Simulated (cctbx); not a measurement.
**Which space group?**

Cell: a = 9.7370 Å, b = 9.7370 Å, c = 3.0550 Å, α = 90.00°, β = 90.00°, γ = 120.00°. Expected content of the cell: Pt6 Ta7 B8.

Simulated single-crystal data (cctbx): synchrotron X-rays, λ = 0.6889 Å, to d = 0.8 Å, 80 % of the full sphere, strongest reflection 20000 counts, noise from counting, a 3 % proportional error and a noise floor of 15 counts (s.d.); no absorption.

Tests on the unmerged data give:

```text
1660 reflections to d = 0.800 A
centring   violations  <I/sigma> of those
    A        736 of   828     16.2
    B        746 of   829     16.1
    C        726 of   831     15.8
    I        739 of   825     16.3
    R        971 of  1094     15.8
    F       1104 of  1244     16.0
Laue class    unique    Rint  (classes that these axes allow; Friedel mates merged)
P -1              989   0.027
P 1 1 2/m         607   0.030
P -3              345   0.033
P -3 1 m          195   0.048
P -3 m 1          206   0.049
P 6/m             208   0.035
P 6/m m m         132   0.049
space group    extra absences  I>4sigma  <I/sigma>
P 6 2 2                 0          0         -  acentric
P 63 2 2                4          0       1.1  acentric
P 6 m m                 0          0         -  acentric
P -6 m 2                0          0         -  acentric
P -6 2 m                0          0         -  acentric
P 6/m m m               0          0         -  centric
Wilson B = 0.43 A^2   <|E^2-1|> = 0.745 (0.968 centric, 0.736 acentric)   E^2>4: 0.8 %
shell (A)         n   <I/sigma>
 8.43 - 1.60     22     41.1
 1.60 - 1.27     20     39.0
 1.27 - 1.11     16     49.4
 1.11 - 1.01     14     48.6
 1.01 - 0.94     18     43.8
 0.94 - 0.88     15     53.7
 0.88 - 0.84     13     40.4
 0.84 - 0.80     14     44.3
```

**Question.** What are the lattice type, the Laue class and the likely space group?

Every centring test has many violations, so the lattice is primitive.

Rint stays low (0.027 to 0.049) up to P 6/m m m, the highest class in these axes.

6 settings pass the absence test. The most absences obeyed, 4, belong to P 63 2 2 alone.

⟨|E²−1|⟩ = 0.745 leans to a non-centrosymmetric structure. Here that hint misleads, because twinning averages intensities and lowers the statistic. The Wilson B of 0.43 Å² means U ≈ 0.0054 Å².

The true group is P6/m (no. 175), Laue class 6/m, centrosymmetric. It isn't in the list: the twinning raises the apparent Laue symmetry.

The crystal is twinned by the law (1 0 0 1 -1 0 0 0 -1) with a minor fraction of 0.47; Rint in the higher class falls towards the noise as the fraction nears 1/2.

This is a model crystal, built by substitution and not relaxed, with assumed displacement parameters.

Measured cost: 0.27 s on 1 thread of Arm Neoverse V2, shared host (cctbx, space-group search, Ta7B8Pt6).

[Logs are printed without paths, hosts, clocks, repeated set-up lines and the standing remarks that a program may print on its own settings, such as how far it seeks lower states.]
